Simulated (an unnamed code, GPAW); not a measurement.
# STM contrast on Cl/Pd(100), part 2 of 3

Aim: Tersoff-Hamann images of Cl/Pd(100) at several biases.

GPAW 26.7.0 and the unnamed code; unnamed-code plane waves; slab in vacuum with a dipole correction, relaxation; PAW set soft_1 (the session's first sound run).

So far, upper work function (eV): step 2 (relaxing the atoms) 5.59.

## Step 3: Plane waves, PBE

The work function is the vacuum plateau of the electrostatic potential less the Fermi level; a dipole layer lets the two faces have plateaus of their own.

This step: GPAW, PAW setups; slab in vacuum (GPAW 26.7.0).

run.py reads:

```python
import json
import numpy as np
from ase import Atoms
from ase.dft.stm import STM
from gpaw import GPAW, PW

slab = Atoms(
    ['Pd', 'Pd', 'Pd', 'Pd', 'Pd', 'Pd', 'Pd', 'Pd', 'Pd', 'Pd', 'Pd', 'Pd', 'Pd', 'Pd', 'Pd', 'Pd', 'Cl', 'Cl'],
    positions=[
        [1.37532, 1.37532, 9.00000],
        [0.00000, 0.00000, 10.94500],
        [1.37532, 1.37532, 12.98436],
        [-0.00000, 0.00000, 14.96409],
        [1.37532, 4.12597, 9.00000],
        [0.00000, 2.75065, 10.94500],
        [1.37532, 4.12597, 12.91433],
        [0.00000, 2.75065, 14.96409],
        [4.12597, 1.37532, 9.00000],
        [2.75065, 0.00000, 10.94500],
        [4.12597, 1.37532, 12.91433],
        [2.75065, -0.00000, 14.96409],
        [4.12597, 4.12597, 9.00000],
        [2.75065, 2.75065, 10.94500],
        [4.12597, 4.12597, 12.98436],
        [2.75065, 2.75065, 14.96409],
        [1.37532, 1.37532, 16.64686],
        [4.12597, 4.12597, 16.64686]],
    cell=[[5.50129, 0.0, 0.0], [0.0, 5.50129, 0.0], [0.0, 0.0, 25.45377]],
    pbc=[True, True, False])

slab.calc = GPAW(mode=PW(400), xc='PBE', kpts={'size': (6, 6, 1), 'gamma': True},
                 occupations={'name': 'fermi-dirac', 'width': 0.1}, nbands='160%',
                 convergence={'density': 1e-05}, maxiter=200,
                 poissonsolver={'dipolelayer': 'xy'},
                 symmetry={'tolerance': 1e-3}, txt='slab.txt')
result = {}
energy = slab.get_potential_energy()
fermi = slab.calc.get_fermi_level()
v = slab.calc.get_electrostatic_potential().mean((0, 1)) - fermi
n = slab.calc.get_pseudo_density().mean((0, 1))
L = slab.cell[2, 2]
z = np.arange(len(v)) * L / len(v)
low, high = slab.positions[:, 2].min(), slab.positions[:, 2].max()
below, above = np.interp([low - 6.8, high + 6.8], z, v)
slopes = [np.interp(x, z, np.gradient(v, z)) for x in (low - 6.8, high + 6.8)]
eps = np.array([[slab.calc.get_eigenvalues(k, s) for k in range(len(slab.calc.get_ibz_k_points()))]
                for s in range(slab.calc.get_number_of_spins())]) - fermi
top, bottom = eps[eps < 0].max(), eps[eps > 0].min()
dipole = slab.get_dipole_moment()[2]
print(f'energy {energy:.4f} eV, Fermi level {fermi:.4f} eV, dipole {dipole:.5f} e A')
print(f'potential 6.8 A off the faces, from the Fermi level: lower {below:.4f} eV, upper {above:.4f} eV')
print(f'slope of the potential there: lower {slopes[0]:.5f}, upper {slopes[1]:.5f} eV/A')
print(f'nearest levels on the mesh: {top:.4f} and {bottom:.4f} eV')
print('magnetic moment', round(slab.get_magnetic_moment(), 3))
result.update(energy=energy, fermi=fermi, dipole=dipole, below=below, above=above, slopes=slopes, edges=[top, bottom],
              z=z.tolist(), v=v.tolist(), n=n.tolist(), positions=slab.positions.tolist(),
              forces=slab.get_forces(apply_constraint=False).tolist(), moments=slab.get_magnetic_moments().tolist())

# Images need the states of the whole zone, up to time reversal
slab.calc = slab.calc.fixed_density(symmetry={'point_group': False}, txt='states.txt', nbands='250%',
                                    convergence={'bands': 'CBM+1.8'})
stm = STM(slab)
result['stm'] = []
for bias in [-2.0, -1.0, 1.5]:
    height = high + 4.0
    current = stm.get_averaged_current(bias, height)
    x, y, h = stm.scan(bias, current)
    i, f = divmod(height / L * stm.ldos.shape[2], 1)
    I = abs((1 - f) * stm.ldos[:, :, int(i)] + f * stm.ldos[:, :, int(i) + 1])
    print(f'bias {bias} V: mean current at 4.0 A {current:.4e}, corrugation {np.ptp(h):.4f} A')
    result['stm'].append(dict(bias=bias, current=current, h=(h - high).tolist(), I=I.tolist()))
json.dump(result, open('result.json', 'w'))
```

On the command line:

```bash
> OMP_NUM_THREADS=1 OPENBLAS_NUM_THREADS=1 python run.py
```

Hardware: 1 thread of Arm Neoverse V2, shared host.

Numbers from this step:

| Quantity | Value |
| --- | --- |
| dipole along the normal | -0.08096 e·Å |
| levels nearest the Fermi level on the mesh | -0.002772, 0.01169 eV from the Fermi level |
| upper work function | 5.581 eV |
| lower work function | 5.097 eV |
| corrugation -2 | 0.3725 Å |
| corrugation -1 | 0.3453 Å |
| corrugation 1.5 | 0.4279 Å |

Electrostatic potential energy of an electron (without an applied field's), less the Fermi level, planar mean against z:

z (Å), electrostatic potential energy of an electron (without an applied field's), less the Fermi level, planar mean (eV) and a bar from the least value:
```
      0.0        5.3 ##############################
      0.5        5.1 #############################
      1.0        5.1 #############################
      1.5        5.1 #############################
      2.0        5.1 #############################
      2.5        5.1 #############################
      3.0        5.1 #############################
      3.5        5.1 #############################
      4.0        5.1 #############################
      4.5        5.1 #############################
      5.0        5.1 #############################
      5.5        5.1 #############################
      6.0        5.1 #############################
      6.5        5.0 #############################
      7.0        4.9 #############################
      7.5        4.3 ############################
      8.0        1.8 #########################
      8.5       -7.7 ##############
      9.0      -19.2 
      9.5       -8.0 ##############
     10.0       -1.1 ######################
     10.5       -9.8 ###########
     11.0      -19.1 
     11.5       -6.7 ###############
     12.0       -0.8 ######################
     12.5       -9.7 ############
     13.0      -19.1 
     13.5       -6.8 ###############
     14.0       -0.6 #######################
     14.5       -9.1 ############
     15.0      -19.3 
     15.5       -7.4 ##############
     16.0       -1.0 ######################
     16.5       -7.5 ##############
     17.0       -2.6 ####################
     17.5        3.9 ############################
     18.0        5.3 ##############################
     18.5        5.5 ##############################
     19.0        5.6 ##############################
     19.5        5.6 ##############################
     20.0        5.6 ##############################
     20.5        5.6 ##############################
     21.0        5.6 ##############################
     21.5        5.6 ##############################
     22.0        5.6 ##############################
     22.5        5.6 ##############################
     23.0        5.6 ##############################
     23.5        5.6 ##############################
     24.0        5.6 ##############################
     24.5        5.6 ##############################
     25.0        5.6 ##############################
```

The pseudo valence density, planar mean by z:

z (Å), pseudo valence density, planar mean (e/Å³) and a bar:
```
      5.5       0.00 
      6.0       0.00 
      6.5       0.00 
      7.0       0.01 
      7.5       0.04 
      8.0       0.16 ##
      8.5       0.74 ##########
      9.0       2.26 #############################
      9.5       0.81 ###########
     10.0       0.36 #####
     10.5       0.98 #############
     11.0       2.30 ##############################
     11.5       0.66 #########
     12.0       0.34 ####
     12.5       0.92 ############
     13.0       2.25 #############################
     13.5       0.70 #########
     14.0       0.32 ####
     14.5       0.91 ############
     15.0       2.27 ##############################
     15.5       0.68 #########
     16.0       0.32 ####
     16.5       0.32 ####
     17.0       0.29 ####
     17.5       0.11 #
     18.0       0.02 
     18.5       0.00 
     19.0       0.00 
     19.5       0.00
```

Tip height over the top atom over a1 and a2. Sample bias -2 V, constant current at the mean current 4.0 Å over the top atom.

Values in Å, 12 rows by 16 columns, each cell a mean:
```
3.99 3.97 3.94 3.92 3.92 3.92 3.95 3.98 3.99 4.01 4.03 4.06 4.07 4.05 4.03 4.00
3.97 3.92 3.87 3.84 3.83 3.85 3.89 3.94 3.99 4.05 4.10 4.11 4.11 4.11 4.08 4.03
3.98 3.91 3.84 3.78 3.77 3.80 3.87 3.93 4.01 4.08 4.11 4.13 4.13 4.12 4.10 4.06
3.97 3.91 3.85 3.80 3.79 3.81 3.87 3.93 4.00 4.07 4.11 4.13 4.13 4.12 4.10 4.04
3.98 3.94 3.90 3.88 3.88 3.88 3.92 3.96 3.99 4.03 4.08 4.09 4.10 4.09 4.06 4.01
3.99 3.98 3.96 3.96 3.97 3.96 3.97 3.99 3.99 4.00 4.00 4.01 4.03 4.00 4.00 4.00
3.99 4.01 4.03 4.06 4.07 4.05 4.02 4.00 3.99 3.97 3.94 3.92 3.92 3.92 3.95 3.98
3.99 4.05 4.10 4.11 4.11 4.11 4.08 4.02 3.97 3.92 3.87 3.84 3.84 3.85 3.89 3.94
4.01 4.08 4.11 4.13 4.13 4.12 4.10 4.05 3.98 3.91 3.84 3.78 3.77 3.80 3.87 3.93
4.00 4.07 4.11 4.13 4.13 4.12 4.10 4.04 3.97 3.91 3.85 3.80 3.79 3.82 3.87 3.93
3.99 4.03 4.08 4.10 4.10 4.09 4.06 4.01 3.98 3.94 3.90 3.88 3.87 3.88 3.92 3.96
4.00 4.00 4.00 4.02 4.03 4.00 4.00 4.00 3.99 3.98 3.96 3.96 3.97 3.95 3.97 3.99
```
Columns: a1 from 0 to 0.963; rows upwards: a2 from 0 to 0.963.

Local density of states summed over the bias window over a1 and a2. Sample bias -2 V, constant height 4.0 Å over the top atom.

Values in units of 1e-6 arbitrary, 12 rows by 16 columns, each cell a mean:
```
1.2 1.1 1.1 1.0 1.0 1.0 1.1 1.2 1.2 1.3 1.4 1.4 1.5 1.4 1.3 1.3
1.2 1.0 0.9 0.8 0.8 0.9 1.0 1.1 1.2 1.4 1.6 1.7 1.7 1.7 1.5 1.3
1.2 1.0 0.8 0.8 0.7 0.8 0.9 1.1 1.3 1.5 1.7 1.9 1.9 1.8 1.6 1.4
1.2 1.0 0.9 0.8 0.8 0.8 0.9 1.1 1.2 1.5 1.7 1.8 1.9 1.8 1.6 1.4
1.2 1.1 1.0 0.9 0.9 0.9 1.0 1.1 1.2 1.4 1.5 1.6 1.6 1.6 1.5 1.3
1.2 1.2 1.1 1.1 1.2 1.1 1.2 1.2 1.2 1.2 1.2 1.3 1.3 1.3 1.2 1.2
1.2 1.3 1.3 1.4 1.5 1.4 1.3 1.3 1.2 1.2 1.1 1.0 1.0 1.0 1.1 1.2
1.2 1.4 1.6 1.7 1.7 1.7 1.5 1.3 1.2 1.0 0.9 0.8 0.8 0.9 1.0 1.1
1.3 1.5 1.7 1.9 1.9 1.8 1.6 1.4 1.2 1.0 0.8 0.8 0.7 0.8 0.9 1.1
1.2 1.5 1.7 1.8 1.9 1.8 1.6 1.4 1.2 1.0 0.9 0.8 0.8 0.8 0.9 1.1
1.2 1.4 1.5 1.6 1.6 1.6 1.5 1.3 1.2 1.1 1.0 0.9 0.9 0.9 1.0 1.1
1.2 1.2 1.2 1.3 1.3 1.3 1.2 1.2 1.2 1.2 1.1 1.1 1.2 1.1 1.2 1.2
```
Columns: a1 from 0 to 0.963; rows upwards: a2 from 0 to 0.963.

Tip height over the top atom over a1 and a2. Sample bias -1 V, constant current at the mean current 4.0 Å over the top atom.

Values in Å, 12 rows by 16 columns, each cell a mean:
```
3.99 3.97 3.95 3.93 3.94 3.94 3.96 3.98 3.99 4.01 4.03 4.06 4.07 4.04 4.02 4.00
3.98 3.93 3.88 3.84 3.84 3.85 3.90 3.96 3.99 4.05 4.10 4.11 4.10 4.11 4.08 4.02
3.99 3.92 3.85 3.79 3.79 3.81 3.88 3.95 4.02 4.08 4.10 4.12 4.12 4.11 4.09 4.06
3.98 3.92 3.85 3.80 3.80 3.82 3.88 3.95 4.00 4.07 4.11 4.12 4.12 4.12 4.09 4.04
3.98 3.95 3.91 3.88 3.89 3.89 3.92 3.97 3.99 4.03 4.07 4.09 4.09 4.08 4.06 4.01
4.00 3.98 3.98 3.97 3.98 3.97 3.98 3.99 4.00 4.00 4.00 4.02 4.04 4.01 4.00 4.00
4.00 4.01 4.03 4.06 4.07 4.04 4.02 4.00 3.99 3.97 3.95 3.94 3.94 3.94 3.96 3.98
3.99 4.05 4.09 4.11 4.10 4.11 4.08 4.02 3.98 3.93 3.87 3.84 3.84 3.85 3.90 3.96
4.02 4.08 4.10 4.12 4.12 4.11 4.10 4.06 3.99 3.92 3.85 3.80 3.79 3.81 3.88 3.95
4.01 4.07 4.10 4.12 4.12 4.11 4.09 4.04 3.98 3.92 3.85 3.81 3.80 3.82 3.88 3.95
3.99 4.03 4.07 4.09 4.09 4.09 4.06 4.01 3.98 3.95 3.90 3.88 3.88 3.89 3.92 3.96
4.00 4.00 4.00 4.02 4.03 4.01 4.00 4.00 4.00 3.98 3.97 3.97 3.98 3.97 3.98 3.99
```
Columns: a1 from 0 to 0.963; rows upwards: a2 from 0 to 0.963.

Local density of states summed over the bias window over a1 and a2. Sample bias -1 V, constant height 4.0 Å over the top atom.

Values in units of 1e-6 arbitrary, 12 rows by 16 columns, each cell a mean:
```
0.9 0.8 0.8 0.7 0.7 0.8 0.8 0.8 0.9 0.9 0.9 1.0 1.0 1.0 0.9 0.9
0.8 0.7 0.6 0.6 0.6 0.6 0.7 0.8 0.9 1.0 1.1 1.2 1.2 1.2 1.1 0.9
0.8 0.7 0.6 0.5 0.5 0.6 0.6 0.8 0.9 1.0 1.2 1.3 1.3 1.2 1.1 1.0
0.8 0.7 0.6 0.6 0.6 0.6 0.6 0.8 0.9 1.0 1.2 1.3 1.3 1.2 1.1 1.0
0.8 0.8 0.7 0.7 0.7 0.7 0.7 0.8 0.9 0.9 1.0 1.1 1.1 1.1 1.0 0.9
0.9 0.8 0.8 0.8 0.8 0.8 0.8 0.9 0.9 0.9 0.9 0.9 0.9 0.9 0.9 0.9
0.9 0.9 0.9 1.0 1.0 1.0 0.9 0.9 0.9 0.8 0.8 0.7 0.8 0.8 0.8 0.8
0.9 1.0 1.1 1.2 1.2 1.2 1.1 0.9 0.8 0.7 0.6 0.6 0.6 0.6 0.7 0.8
0.9 1.0 1.2 1.3 1.3 1.2 1.1 1.0 0.9 0.7 0.6 0.5 0.5 0.6 0.6 0.8
0.9 1.0 1.1 1.3 1.3 1.2 1.1 0.9 0.8 0.7 0.6 0.6 0.6 0.6 0.6 0.8
0.9 0.9 1.0 1.1 1.1 1.1 1.0 0.9 0.8 0.8 0.7 0.7 0.7 0.7 0.7 0.8
0.9 0.9 0.9 0.9 0.9 0.9 0.9 0.9 0.9 0.8 0.8 0.8 0.8 0.8 0.8 0.9
```
Columns: a1 from 0 to 0.963; rows upwards: a2 from 0 to 0.963.

Tip height over the top atom over a1 and a2. Sample bias 1.5 V, constant current at the mean current 4.0 Å over the top atom.

Values in Å, 12 rows by 16 columns, each cell a mean:
```
3.95 3.93 3.92 3.92 3.92 3.92 3.92 3.94 3.97 4.01 4.05 4.07 4.07 4.06 4.03 3.99
3.96 3.91 3.85 3.81 3.81 3.82 3.87 3.93 3.99 4.06 4.11 4.12 4.12 4.12 4.09 4.04
3.99 3.90 3.82 3.75 3.73 3.77 3.85 3.93 4.02 4.08 4.12 4.14 4.14 4.13 4.11 4.07
3.98 3.90 3.83 3.76 3.75 3.78 3.85 3.93 4.01 4.08 4.12 4.13 4.13 4.13 4.11 4.06
3.95 3.92 3.88 3.86 3.86 3.87 3.90 3.93 3.98 4.04 4.09 4.10 4.10 4.10 4.07 4.02
3.95 3.95 3.95 3.97 3.97 3.96 3.95 3.95 3.96 3.98 4.00 4.03 4.04 4.02 3.99 3.97
3.97 4.01 4.04 4.07 4.07 4.06 4.03 3.99 3.95 3.93 3.92 3.92 3.92 3.92 3.92 3.94
4.00 4.06 4.11 4.12 4.12 4.12 4.09 4.03 3.97 3.91 3.85 3.81 3.81 3.83 3.87 3.93
4.03 4.08 4.12 4.14 4.14 4.13 4.11 4.06 3.99 3.90 3.81 3.75 3.73 3.77 3.85 3.93
4.02 4.08 4.12 4.13 4.13 4.13 4.11 4.05 3.98 3.90 3.82 3.77 3.75 3.79 3.85 3.93
3.98 4.04 4.09 4.10 4.10 4.10 4.07 4.02 3.96 3.92 3.88 3.86 3.85 3.86 3.89 3.93
3.96 3.98 4.00 4.03 4.04 4.02 3.99 3.97 3.95 3.95 3.95 3.97 3.97 3.96 3.95 3.95
```
Columns: a1 from 0 to 0.963; rows upwards: a2 from 0 to 0.963.

Local density of states summed over the bias window over a1 and a2. Sample bias 1.5 V, constant height 4.0 Å over the top atom.

Ten even steps from '_' (0.94 × 1e-6 arbitrary) to '@' (2.77 × 1e-6 arbitrary):
```
::::::::::::::::::::::::::::--------============------
::::::::............::::::::----====++++++++++++====--
::::::......______......::::--==++++************++==--
--::....____________....::::--==++**##########****++==
--::....______________..::--====++**##%%%%%%%%##**++==
--::..________________..::--==++++**##@@@@@@%%##**++==
--::..________________..::--==++++**##@@@@@@%%##**++==
--::..________________..::--==++++**##%%@@@@%%##**++==
--::....______________..::::--==++**############**++==
--::::....__________....::::--==++**************++==--
::::::................::::::----==++++++++++++++++==--
::::::::::::::::::::::::::::------====++++++======----
::::::::::--------::::::::::::--------========--------
::--------========--------::::::::::::--------::::::::
::----======++++++====------::::::::::::::::::::::::::
::--==++++++++++++++++==----::::::................::::
----==++**************++==--::::....__________....::::
--==++**############**++==--::::..______________....::
--==++**##%%@@@@%%##**++++==--::..________________..::
--==++**##%%@@@@@@##**++++==--::..________________..::
--==++**##%%@@@@@@##**++++==--::..________________..::
--==++**##%%%%%%%%##**++====--::..______________....::
--==++****##########**++==--::::....____________....::
::--==++************++++==--::::......______......::::
::--====++++++++++++====----::::::::............::::::
::------============--------::::::::::::::::::::::::::
::::::::--------------::::::::::::--------------::::::
```
Columns: a1 from 0 to 0.963; rows upwards: a2 from 0 to 0.963.

Force by atom:

```
atom  x (eV/Å)  y (eV/Å)  z (eV/Å)   size
 Pd1     0.000     0.000    -0.225  0.225
 Pd2     0.000     0.000     0.189  0.189
 Pd3     0.000     0.000    -0.001  0.001
 Pd4     0.000     0.000    -0.030  0.030
 Pd5     0.000     0.000    -0.165  0.165
 Pd6     0.000     0.000     0.189  0.189
 Pd7     0.000     0.000    -0.001  0.001
 Pd8     0.000     0.000    -0.030  0.030
 Pd9     0.000     0.000    -0.165  0.165
Pd10     0.000     0.000     0.189  0.189
Pd11     0.000     0.000    -0.001  0.001
Pd12     0.000     0.000    -0.030  0.030
Pd13     0.000     0.000    -0.225  0.225
Pd14     0.000     0.000     0.189  0.189
Pd15     0.000     0.000    -0.001  0.001
Pd16     0.000     0.000    -0.030  0.030
Cl17     0.000     0.000     0.072  0.072
Cl18     0.000     0.000     0.072  0.072
```

The potential is flat to 3.8e-4 eV/Å where it is read, so the vacuum is wide enough. The geometry is the other program's minimum; here the largest force on a free atom is 0.072 eV/Å.

(Continued in part 3 of 3.)

[Logs are printed without paths, hosts, clocks, repeated set-up lines and the standing remarks that a program may print on its own settings, such as how far it seeks lower states.]

[Hosts, paths, dates, database ids (printed as entryN), source tags and the programs' standing remarks are cut or masked in the printed files.]
